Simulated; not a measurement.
# Structural relaxation of random alloy of the zinc-blende GaAs-AlAs line, x = 0.375 (64 atoms), part 3 of 3

Aim: bring random alloy of the zinc-blende GaAs-AlAs line, x = 0.375 (64 atoms) to a nearby minimum of the energy and see what moves.

Kohn-Sham DFT, PBE, PAW (set soft_2), plane waves.

The cell: 20 Ga, 32 As and 12 Al. The host structure and its lattice constant were typed by rule, without a check against the phase diagram. Only the Γ point is sampled in the main run, in a cell whose shortest periodic width is 11 Å.

So far. Step 3 (Cell and atoms relaxed): The relaxation changed the energy by -4.88 meV/atom, and atoms moved by 0.031 Å r.m.s., 0.063 Å at most. Step 6 (K-mesh 2×2×2): Forces differ from those of the single point at the relaxed geometry by 5.6 meV/Å r.m.s.; the energy by -80 meV/atom, the pressure by -0.16 GPa and the gap by +0.013 eV. It took 7.9 min and 8 cycles; the reference's time can't be set against it, since the two runs asked for unlike analyses.

### Step 7. Functional HSE06

HSE06 mixes in a quarter of exact exchange at short range, which counters self-interaction, at a higher cost.

This step: Kohn-Sham DFT, HSE06, PAW (set soft_2), plane waves.

File input.yaml:

```yaml
crystal:
  lattice:
    - [11.48398, -0.00044, 0.00071]
    - [-0.00044, 11.48485, -0.00048]
    - [0.00071, -0.00048, 11.48609]
  atoms:
    [... the 64 atom lines of step 5 ...]
kpoints:
  mp_grid: { grid: [1, 1, 1] }
hamiltonian:
  xc: hse06
scf:
  occupations: { method: fermi_dirac, width: 0.025 }
output:
  forces: true
  stress: true
  populations: true
  dos:
    method: { smearing: { sigma: 0.08 } }
    de: 0.05
    projected: { site_lists: { Al: [Al], As: [As], Ga: [Ga] } }
  eigenvalues: true
```

Started as:

```console
dft run input.yaml --threads 4 --pin off --max-ram 8192MiB --backend cpu --events-out ev --progress --plain --runs-dir out
```

Numbers of over 12 decimals in the logs are rounded to 6 here.

Output:

```text
Warning: output.stress: scf.convergence.dr2_threshold = 1e-7 eV (the SCF's general default) is looser than the 1.6e-9 eV advised for a printed stress (1e-10 eV for each atom of the cell: 64, of which 16 are counted). What an SCF threshold leaves in a stress goes as its square root, and in the free energy as the threshold itself, and one threshold admits the most on a small cell: [...]
Warning: output.stress: scf.exx.energy_threshold = 1e-6 eV is looser than the 1.6e-7 eV advised for a stress under a hybrid functional (1e-8 eV for each atom of the cell: 64, of which 16 are counted). Every SCF of the exchange loop can meet its threshold on dr2 while the loop round them stops early: [...]
exact exchange: scf.exx.singularity resolves to wigner_seitz, which cuts the screened interaction at the faces of the exchange supercell's Wigner-Seitz cell, so that each pair interacts once, at the shortest of its separations (the periodic images that this leaves out come, [...]
[...]
Crystal: 64 atoms, lattice volume = 1514.921 Å³
Basis set: ecut = 420 eV, 29423 PW (Γ), exchange–correlation on 160×160×160 points (8 copies of the dense FFT grid, shifted against one another)
Bands: 466, of which v1, the nominal top of the filled ones, is band 388 counted from 1 (387 counted from 0)
Symmetry: 1 space group operations
[...]
k-points: 1
[...]
SCF iter   1: F=—  HF=-237527.150962 eV  |F-HF|=—  |Δ(HF+E_count)|=         —  Δρ=1.57e-3  dr2=3.24e-2  ethr=1.77e-3  ⟨swp⟩=7.0  Hψ=1836  notcnv=0
[...]
SCF iter   5: F=—  HF=-237527.156679 eV  |F-HF|=—  |Δ(HF+E_count)|=   2.09e-4  Δρ=7.72e-5  dr2=6.07e-4  ethr=4.22e-8  ⟨swp⟩=7.0  Hψ=1077  notcnv=0  defer=13
SCF iter   6: F=-237527.156589 eV  HF=-237527.156602 eV  |F-HF|=1.30e-5  |Δ(HF+E_count)|=   7.65e-5  Δρ=2.06e-5  dr2=2.01e-5  ethr=4.22e-8  ⟨swp⟩=6.0  Hψ=979  notcnv=0  defer=14
SCF 1 stopped early in 6 iterations: F = -237527.156589 eV  dr2 = 2.01e-5
[...]
Exchange kernel: α = 0.2500, screened, ω = 0.2079 Å⁻¹, Wigner–Seitz truncation, v(0) = 964.4825 eV·Å³, q-mesh 1×1×1, nearest image of the exchange supercell L = 11.48 Å, pair-density grid 50×50×50, without the augmentation charges, whose exchange is taken in its separable form (sized by the pseudopotential files, [...]
Frozen-core exchange: fock
SCF iter   1: F=—  HF=-237583.327310 eV  |F-HF|=—  |Δ(HF+E_count)|=         —  Δρ=1.03e-2  dr2=6.38e-1  ethr=2.59e-8  ⟨swp⟩=17.0  Hψ=3018  notcnv=0
[...]
SCF iter   7: F=—  HF=-237583.087626 eV  |F-HF|=—  |Δ(HF+E_count)|=   5.53e-3  Δρ=1.79e-4  dr2=3.07e-4  ethr=2.46e-8  ⟨swp⟩=5.0  Hψ=1555  notcnv=0
SCF iter   8: F=-237583.087454 eV  HF=-237583.087468 eV  |F-HF|=1.39e-5  |Δ(HF+E_count)|=   1.57e-4  Δρ=2.91e-5  dr2=2.21e-5  ethr=2.46e-8  ⟨swp⟩=4.0  Hψ=1164  notcnv=0
SCF 2 stopped early in 8 iterations: F = -237583.087454 eV  dr2 = 2.21e-5
  Residual-converged pass: ⟨swp⟩=4.0  Hψ=1294  notcnv=0  max |occ|·‖R‖ = 6.5e-6 eV (tolerance 6.7e-6 eV)  dr2=2.22e-5  dr2_onsite=3.57e-6  max |Δocc| = 1.1e-19
[...]
hybrid outer 1: dexx = +2.873e-1 eV, tail = 1.40e-3 eV
[...]
Frozen-core exchange: fock
SCF iter   1: F=—  HF=-237583.090595 eV  |F-HF|=—  |Δ(HF+E_count)|=         —  Δρ=5.22e-5  dr2=6.74e-5  ethr=9.04e-7  ⟨swp⟩=12.0  Hψ=1192  notcnv=0
[...]
SCF iter   6: F=—  HF=-237583.090633 eV  |F-HF|=—  |Δ(HF+E_count)|=   4.08e-8  Δρ=1.03e-6  dr2=2.29e-7  ethr=3.41e-11  ⟨swp⟩=5.0  Hψ=1032  notcnv=0  defer=20
SCF iter   7: F=-237583.090633 eV  HF=-237583.090633 eV  |F-HF|=2.39e-9  |Δ(HF+E_count)|=   4.35e-8  Δρ=3.55e-7  dr2=7.17e-9  ethr=2.76e-11  ⟨swp⟩=4.0  Hψ=954  notcnv=0  defer=20
SCF 3 converged in 7 iterations: F = -237583.090633 eV  dr2 = 7.17e-9
[...]
hybrid outer 2: dexx = +2.862e-5 eV, tail = 5.33e-7 eV, Δε = 3.32e-3 eV (about 9.75e-5 eV left of the loop's levels), ΔF = 5.93e-3 eV/Å (tail 8.04e-4)
[...]
Frozen-core exchange: fock
SCF iter   1: F=—  HF=-237583.090632 eV  |F-HF|=—  |Δ(HF+E_count)|=         —  Δρ=1.48e-6  dr2=4.74e-8  ethr=3.43e-10  ⟨swp⟩=20.0  Hψ=1543  notcnv=15
[...]
SCF iter   2: F=-237583.090632 eV  HF=-237583.090632 eV  |F-HF|=7.07e-9  |Δ(HF+E_count)|=   6.00e-9  Δρ=5.09e-7  dr2=1.19e-8  ethr=8.82e-12 (applied; sched 4.94e-12)  ⟨swp⟩=3.0  Hψ=1252  notcnv=0
SCF 4 converged in 2 iterations: F = -237583.090632 eV  dr2 = 1.19e-8
[...]
hybrid SCF converged: 3 outer / 17 inner (+6 warm-up), last move |dexx| = 1.47e-8 eV, tail = 2.50e-8 eV
Stability not checked: this state was not tested for a lower state beside it, because the functional holds exact exchange (a hybrid, or Hartree-Fock), whose exchange loop this test does not read (fock_operator; see scf.lower_state_search)
Free energy (F): -237583.090632 eV
Frozen-core exchange: fock
[...]
Internal energy: -237583.090632 eV  (E = F + TS)
E sigma→0 (E₀):  -237583.090632 eV
Fermi energy:    7.366602 eV
[...]
Σ components = -237583.090632   (vs F -237583.090632, Δ=0.00e0)
--- Forces (eV/Å), atoms counted from 1 ---
  atom   1  Ga    -0.00104031     0.00313993     0.00026715
  atom   2  As    -0.00602065     0.00304290    -0.04774496
  atom   3  Al     0.00581903     0.00124834    -0.00184518
  atom   4  As    -0.01057753    -0.00107973     0.04468995
[...]
atom  64  As     0.02178034    -0.02312742    -0.02411610
  max |Σ_I F_I| component: 1.15e-5 eV/Å
--- Stress (GPa, compression-positive) ---
       -1.934898       0.006225      -0.007973
        0.006225      -1.940580       0.004438
       -0.007973       0.004438      -1.949672
  P = ⅓ Tr σ = -1.9417 GPa (-19.417 kbar)
--- Band table (eV) ---
[...]
--- Löwdin populations: 64 sites ---
  site symbol       q [e]
     0     Ga     12.8691
     1     As     15.2359
     2     Al      2.5671
[...]
63     As     15.1575
  spilling = 0.001895 (of n_electrons = 776.000000)
```

Elapsed: 15 min, on 4 threads of Intel Xeon at 2.50GHz (Skylake/Cascade Lake), shared host; peak memory 5 GiB; 55 min of CPU time.

The program notes that the exchange threshold is loose for the stress and the SCF threshold is loose for the stress.

Geometry and reference: those of the single point at the relaxed geometry.

Forces differ from those of the single point at the relaxed geometry by 16 meV/Å r.m.s.; the pressure by -2.0 GPa and the gap by +0.91 eV. It took 15 min and 23 cycles; the reference's time can't be set against it, since the two runs asked for unlike analyses.

The run gave:

```yaml
free_energy: -237583.0906 eV
free_energy_per_atom: -3712.2358 eV/atom
scf_cycles: 23
pressure: -1.942 GPa
r_m_s_force_component: 0.0164 eV/Å
longest_force: 0.04822 eV/Å
fermi_energy: 7.367 eV
spacing_of_highest_filled_and_lowest_empty_level: 1.627 eV
spilling_of_the_projection: 0.001895
```

Löwdin charges by element (they lack the spilled electrons, 0.023 e an atom on average):

```
element  coordination  atoms  mean charge (e)  spread   least     most
     Al           all     12            0.432  0.0011   0.431    0.434
     As           all     32           -0.197  0.0678  -0.314  -0.0793
     Ga           all     20            0.130   0.001   0.128    0.131
```

Charge against the make-up of the first shell:

```
Al neighbours of As  atoms  mean charge (e)
                  0      3           -0.079
                  1     15           -0.158
                  2      9           -0.236
                  3      5           -0.314
```

States in the cell by windows of 1 eV, zero at the Fermi level; the larger projections on atomic orbitals stand beside the total:

```
from (eV)  to (eV)  total  As p  Ga p  Al p  Ga s  Al s  As s
      -14      -13   12.0   0.4   1.5   0.9   1.7   0.7   6.7
      -13      -12   32.1   0.8   4.2   2.6   2.8   1.4  19.9
      -12      -11   18.0   0.0   2.9   1.7   0.0   0.0  13.1
      -11       -8    0.0   0.0   0.0   0.0   0.0   0.0   0.0
       -8       -7   20.7   9.6   0.8   0.5   8.0   1.3   0.2
       -7       -6   23.2  10.9   1.1   0.7   5.6   3.0   1.8
       -6       -5    6.9   3.6   0.4   0.2   0.4   1.6   0.6
       -5       -4   44.9  26.6   7.3   4.6   2.2   1.8   2.0
       -4       -3   26.3  16.0   6.3   3.3   0.1   0.3   0.1
       -3       -2   28.1  20.0   4.9   3.0   0.0   0.0   0.0
       -2       -1   35.9  26.7   6.1   2.7   0.0   0.0   0.0
       -1        0    6.0   5.2   0.5   0.1   0.0   0.0   0.0
        0        1    2.2   0.1   0.0   0.0   0.9   0.3   0.8
        1        2   21.7   3.5   4.0   3.1   4.3   1.2   3.2
        2        3   24.1   4.8   6.0   4.0   4.0   1.6   1.9
        3        4   27.7   5.2   7.2   4.2   1.4   2.8   2.8
        4        5   34.4   9.8   9.2   6.0   1.9   0.6   0.1
```

Between -26 and -14 eV lie 202 more states.

The stored curve holds about 456 of the 776 electrons; the rest, give or take the few that broadening carries across the Fermi level, lie in deeper levels below its range.

The levels nearest the highest filled one (over half full), pooled over k-points and spins:

```
level less the highest filled one (eV)  occupation
                                 -1.02           2
                                 -1.02           2
                                 -1.02           2
                               -0.0033           2
                               -0.0027           2
                                     0           2
                                  1.63           0
                                  1.91           0
                                  1.91           0
                                  1.93           0
                                  2.15           0
                                  2.15           0
```

### Step 8. Functional r2SCAN (500 eV)

The meta-GGA r2SCAN uses the kinetic energy density as well as the density and its gradient. Besides, the cutoff goes from 420 to 500 eV.

This step: Kohn-Sham DFT, r2SCAN, PAW (set soft_2), plane waves.

input.yaml, as its differences from that of step 7:

```diff
@@ -10,3 +10,3 @@
 hamiltonian:
-  xc: hse06
+  xc: r2scan
 scf:
```

Output:

```text
[...]
Crystal: 64 atoms, lattice volume = 1514.921 Å³
Basis set: ecut = 500 eV, 38497 PW (Γ), exchange–correlation on 360×360×360 points (64 copies of the dense FFT grid, shifted against one another)
Bands: 466, of which v1, the nominal top of the filled ones, is band 388 counted from 1 (387 counted from 0)
Symmetry: 1 space group operations
[...]
k-points: 1
[...]
SCF iter   1: F=—  HF=-237984.319187 eV  |F-HF|=—  |Δ(HF+E_count)|=         —  Δρ=7.80e-3  dr2=6.22e-1  dr2_τ=1.91e-1  ethr=1.77e-3  ⟨swp⟩=6.0  Hψ=1708  notcnv=0  defer=13
[...]
SCF iter   8: F=—  HF=-237984.725946 eV  |F-HF|=—  |Δ(HF+E_count)|=   1.16e-6  Δρ=3.13e-6  dr2=3.02e-7  dr2_τ=2.54e-9  ethr=3.43e-10  ⟨swp⟩=2.0  Hψ=786  notcnv=0  defer=68
SCF iter   9: F=-237984.725946 eV  HF=-237984.725946 eV  |F-HF|=2.10e-8  |Δ(HF+E_count)|=   7.45e-9  Δρ=1.42e-6  dr2=4.72e-8  dr2_τ=2.72e-10  ethr=1.29e-11  ⟨swp⟩=12.0  Hψ=2465  notcnv=0
SCF 1 converged in 9 iterations: F = -237984.725946 eV  dr2 = 4.72e-8
[...]
SCF converged after 9 iterations
Free energy (F): -237984.725946 eV
[...]
Internal energy: -237984.725946 eV  (E = F + TS)
E sigma→0 (E₀):  -237984.725946 eV
Fermi energy:    7.369261 eV
[...]
Σ components = -237984.725946   (vs F -237984.725946, Δ=0.00e0)
--- Forces (eV/Å), atoms counted from 1 ---
  atom   1  Ga    -0.00048476     0.00308108    -0.00419599
  atom   2  As    -0.00259428    -0.00052801    -0.06332621
  atom   3  Al    -0.00018654    -0.00247646     0.00255124
  atom   4  As    -0.00517510     0.00080330     0.06039854
[...]
atom  64  As     0.03299728    -0.03153969    -0.03160605
  max |Σ_I F_I| component: 2.09e-5 eV/Å
--- Stress (GPa, compression-positive) ---
       -2.358732       0.004277      -0.006907
        0.004277      -2.363683       0.005224
       -0.006907       0.005224      -2.370859
  P = ⅓ Tr σ = -2.3644 GPa (-23.644 kbar)
--- Band table (eV) ---
[...]
--- Löwdin populations: 64 sites ---
  site symbol       q [e]
     0     Ga     12.8707
     1     As     15.2516
     2     Al      2.5323
[...]
63     As     15.1636
  spilling = 0.001933 (of n_electrons = 776.000000)
```

The job ended after 1.9 min (4 threads; peak memory 4.7 GiB; 7.1 min of CPU time).

Geometry and reference: those of the single point at the relaxed geometry.

Forces differ from those of the single point at the relaxed geometry by 22 meV/Å r.m.s.; the pressure by -2.4 GPa and the gap by +0.51 eV. It took 1.9 min and 9 cycles; the reference's time can't be set against it, since the two runs asked for unlike analyses.

### Step 9. Functional PBEsol

PBEsol restores the gradient expansion of exchange for slowly varying densities and usually gives shorter bonds in solids than PBE.

This step: Kohn-Sham DFT, PBEsol, PAW (set soft_2), plane waves.

input.yaml, as its differences from that of step 8:

```diff
@@ -10,3 +10,3 @@
 hamiltonian:
-  xc: r2scan
+  xc: pbesol
 scf:
```

Output:

```text
[...]
Crystal: 64 atoms, lattice volume = 1514.921 Å³
Basis set: ecut = 420 eV, 29423 PW (Γ), exchange–correlation on 160×160×160 points (8 copies of the dense FFT grid, shifted against one another)
Bands: 466, of which v1, the nominal top of the filled ones, is band 388 counted from 1 (387 counted from 0)
Symmetry: 1 space group operations
[...]
k-points: 1
[...]
SCF iter   1: F=—  HF=-235192.337870 eV  |F-HF|=—  |Δ(HF+E_count)|=         —  Δρ=1.36e-3  dr2=6.49e-2  ethr=1.77e-3  ⟨swp⟩=6.0  Hψ=1713  notcnv=0  defer=10
[...]
SCF iter   7: F=—  HF=-235192.281899 eV  |F-HF|=—  |Δ(HF+E_count)|=   4.43e-6  Δρ=4.29e-6  dr2=2.71e-7  ethr=2.69e-10  ⟨swp⟩=2.0  Hψ=786  notcnv=0  defer=62
SCF iter   8: F=-235192.281899 eV  HF=-235192.281899 eV  |F-HF|=3.55e-8  |Δ(HF+E_count)|=   2.48e-7  Δρ=1.52e-6  dr2=2.82e-8  ethr=1.29e-11  ⟨swp⟩=11.0  Hψ=2560  notcnv=0
SCF 1 converged in 8 iterations: F = -235192.281899 eV  dr2 = 2.82e-8
[...]
SCF converged after 8 iterations
Free energy (F): -235192.281899 eV
[...]
Internal energy: -235192.281893 eV  (E = F + TS)
E sigma→0 (E₀):  -235192.281896 eV
Entropy (-TS):   -0.000006 eV (-0.000 meV/atom)
Fermi energy:    7.200897 eV
[...]
Σ components = -235192.281899   (vs F -235192.281899, Δ=0.00e0)
--- Forces (eV/Å), atoms counted from 1 ---
  atom   1  Ga    -0.00089722     0.00306337    -0.00023524
  atom   2  As     0.00235353    -0.00548250    -0.08687955
  atom   3  Al     0.00103559     0.00009500     0.00034368
  atom   4  As     0.00055057     0.00351944     0.08382795
[...]
atom  64  As     0.04254090    -0.04032496    -0.04093958
  max |Σ_I F_I| component: 9.93e-6 eV/Å
--- Stress (GPa, compression-positive) ---
       -2.454168       0.001734      -0.005197
        0.001734      -2.458621       0.005702
       -0.005197       0.005702      -2.465223
  P = ⅓ Tr σ = -2.4593 GPa (-24.593 kbar)
--- Band table (eV) ---
[...]
--- Löwdin populations: 64 sites ---
  site symbol       q [e]
     0     Ga     12.9246
     1     As     15.1989
     2     Al      2.5950
[...]
63     As     15.1132
  spilling = 0.001724 (of n_electrons = 776.000000)
```

Elapsed: 43 s, on 4 threads; peak memory 2.2 GiB; 2.5 min of CPU time.

Geometry and reference: those of the single point at the relaxed geometry.

Forces differ from those of the single point at the relaxed geometry by 30 meV/Å r.m.s.; the pressure by -2.5 GPa and the gap by -0.076 eV.

### Step 10. Cost against change

Differences are against the single point at the relaxed geometry (Kohn-Sham DFT, PBE, PAW (set soft_2), plane waves), whose r.m.s. force component is 0.00183 eV/Å. Energies are set beside the reference only for runs with its functional, potentials and electron count. Times are for 4 threads of Intel Xeon at 2.50GHz (Skylake/Cascade Lake), shared host. The reference's time includes grids, which some other runs skip.

```
                       run  Δ force, r.m.s. (meV/Å)  Δ energy (meV/atom)  Δ pressure (GPa)  Δ gap (eV)  cycles     time  host memory (GiB)
                 reference                        -                    -                 -           -       8     52 s                2.2
              k-mesh 2×2×2                     5.62                -80.2            -0.156      0.0128       8  7.9 min                6.2
          functional HSE06                     16.4                    -             -1.96       0.910      23   15 min                5.0
functional r2SCAN (500 eV)                     22.3                    -             -2.39       0.512       9  1.9 min                4.7
         functional PBEsol                     30.4                    -             -2.48     -0.0761       8     43 s                2.2
```

### Step 11. What came out

| Property | Result |
| --- | --- |
| energy change in the relaxation | -4.88 meV/atom |
| r.m.s. displacement | 0.031 Å |
| largest displacement | 0.063 Å |
| free energy per atom | -3711.3617 eV/atom |
| density | 4.511 g/cm³ |
| pressure | 0.02083 GPa |
| r.m.s. force component | 0.00183 eV/Å |
| gap (highest filled to lowest empty level) | 0.7163 eV |
| wall time of the 7 DFT runs | 29 min |

Relaxation lowers the energy by 4.88 meV/atom and moves atoms by 0.031 Å r.m.s.; the r.m.s. force component goes from 0.21 to 0.0018 eV/Å. Displacements are taken in the final cell, so they leave out its strain. By the final cutoffs no bond was broken or made. The cell shrank by 0.0 % in volume. First to last step the energy falls by 0.312 eV, across changes of basis; the largest move, 0.06 Å, is that of As2. The As-Al bonds go from 2.484 Å (spread 0.030) to 2.481 Å (spread 0.002). With the cutoffs above, all Al atoms have 4, all As atoms have 4 and all Ga atoms have 4 bonded neighbours. The highest filled and lowest empty levels differ by 0.716 eV (at Γ alone); a semilocal functional tends to put such gaps too low.

Among the changes of functional, dispersion, potentials or spin set against this reference, functional PBEsol moves the forces most, by 30 meV/Å r.m.s. The gap changes by +0.91 eV with HSE06.

[Logs are printed without paths, hosts, clocks, repeated set-up lines and the standing remarks that a program may print on its own settings, such as how far it seeks lower states.]

[Hosts, paths, dates, database ids (printed as entryN), source tags and the programs' standing remarks are cut or masked in the printed files.]
